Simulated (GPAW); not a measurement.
## Ru chain with one Au atom in line: current against bias, fitted and tested on a withheld row

System: Ru chain with one Au atom in line, 14 Ru and 1 Au in the cell. Cell as run: a = 9.000, b = 9.000, c = 34.039 Å, angles 90.0, 90.0, 90.0°, 15 atoms. From the study “A Ru chain with one Au atom in line: converging a transmission”.

Method: GPAW LCAO, PAW setups; Landauer transmission from Green's functions with principal layers (ASE), zero bias; GPAW LCAO, PAW setups; Landauer transmission from Green's functions with principal layers (ASE), zero bias (GPAW 26.7.0). Settings shared by all rows: DZP basis, PBE, grid spacing 0.2 Å, smearing width 0.1 eV, energies (-2, 2, 0.05) eV, broadening 0.0001 eV, 1×1×3 SCF mesh, 10 k-points along the leads, period 11.25 Å, temperature 77 K. The geometry was built from estimated bond lengths and not relaxed, so the numbers describe this model structure. The run had no spin polarisation, so a magnetic state, which chains and small molecules with open shells often have, wasn't tested. Spin-orbit coupling is left out, which matters for the heavy atoms here. The currents use the zero-bias T(E) throughout, which holds only while the bias is small against the distance to the nearest feature.

Current through one cell, from the zero-bias transmission. not self-consistent under bias; the bias window is split evenly.

Computed values, one withheld:

```
bias (V)  current (μA)
     0.1          16.1
     0.2          32.2
     0.5          79.9
       1             ?
     1.5         229.1
       2         300.3
```

Q: Fit the rows given and predict the current at bias = 1 V.

**Law.** With a transmission fixed at zero bias and a window split evenly, the current is odd in the bias: the first term is the conductance and the next ones follow the change of the transmission across the window. In symbols, I = c1 V + c3 V³ + c5 V⁵, with current in μA.

**Fit.** Least squares on 5 rows gives c1 = 161.03, c3 = -4.9323 and c5 = 0.55305.

```
bias (V)  computed     fit  computed − fit
     0.1      16.1   16.10            0.00
     0.2      32.2   32.17            0.03
     0.5      79.9   79.92           -0.02
     1.5     229.1  229.10            0.00
       2     300.3  300.30            0.00
```

In this fit the linear term is a conductance of 2.08 G₀ (G₀ = 77.48 μS).

**Prediction.** At bias = 1 V the law predicts 156.65 μA. The computed value is 156.8 μA, 0.15 above the prediction (0.1 % of it). The row lies between fitted rows, so this is an interpolation. The miss is 9 times the rms residual of the fit, 0.02.

The run (GPAW, transmission, PBE, LCAO, Ru14Au, 15 atoms, k-mesh 1×1×3, basis dzp, transverse mesh 1×1) took 3.3 min on 2 threads of Intel Xeon 6975P-C (Granite Rapids), shared host.

[Logs are printed without paths, hosts, clocks, repeated set-up lines and the standing remarks that a program may print on its own settings, such as how far it seeks lower states.]

[Hosts, paths, dates, database ids (printed as entryN), source tags and the programs' standing remarks are cut or masked in the printed files.]
